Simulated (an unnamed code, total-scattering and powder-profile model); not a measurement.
## A powder scan of BaLiBr3

Simulated profile: kinematic lines, pseudo-Voigt shape with a Gaussian part from the instrument and a Lorentzian part 0.9λ/(D cos θ) + 4ε tan θ from the sample; no absorption or asymmetry.

Set-up: Mo Kα1+Kα2 X-rays, λ = 0.709319 Å (Kα1); 2° to 40° in steps of 0.02°; instrument width H² = U tan²θ + V tan θ + W with U = 0.0229, V = -0.00435, W = 0.0118 deg²; strongest peak 3000 counts, Poisson noise, background 0.5 % of it at low angle. The phase is pure BaLiBr3. A made-up structure: cell and coordinates come from a PBE relaxation of a made-up starting structure. Peaks picked from the smoothed scan:

```csv
2θ (°),height,FWHM (°)
7.825,4.1,0.218
11.066,5.8,0.220
13.560,100.0,0.246
15.666,51.0,0.260
17.544,2.5,0.234
19.183,2.3,0.339
22.225,33.6,0.291
26.111,35.6,0.327
27.293,11.2,0.298
29.502,1.2,0.309
31.605,4.9,0.344
34.525,12.4,0.392
35.447,11.9,0.330
38.956,7.6,0.397
```

Picked widths are read at half the prominence, so those of peaks with close neighbours or at the end of the range are artefacts. Each line has a Kα2 partner, which isn't picked apart here.

Q: What cell do the peaks give, and how far can it be trusted?

On cubic axes (1/d² = (h² + k² + l²)/a²) the peaks free of neighbours at other d are 7.825° = 100, 11.066° = 110, 13.560° = 111, 15.666° = 200, 17.544° = 210, 19.183° = 211, 22.225° = 220, 26.111° = 311, 27.293° = 222, 31.605° = 400, 34.525° = 331, 35.447° = 420, 38.956° = 422. Least squares on the picked positions gives a = 5.2085 Å, r.m.s. 0.0147° in 2θ. The other picked peaks are weak, overlap or lie at the end of the range, and are left out of the fit. Where Kα1 and Kα2 aren't resolved the maximum lies above the Kα1 position, which biases the cell low.

The simulation used a = 5.2090 Å in Pm-3m, with crystallites of 25 nm and microstrain 0.0002; 21 lines above 0.2 % of the strongest lie in the range and 14 maxima were picked. The fitted edges miss the true ones by up to 0.0004 Å.

In the true structure no condition holds for general hkl: the lattice is primitive. The space group sets no further condition on zones or rows. Absences alone leave P23, Pm-3, P432, P-43m and Pm-3m; intensities must choose among them.

The run (unnamed code, cell relaxation, PBE, BaLiBr3, 5 atoms, k-mesh 5×5×5, cutoff 420 eV) took 3.1 s on 4 threads of Arm Neoverse N1, shared host.

[Logs are printed without paths, hosts, clocks, repeated set-up lines and the standing remarks that a program may print on its own settings, such as how far it seeks lower states.]

[A formula made up here can match a known compound.]
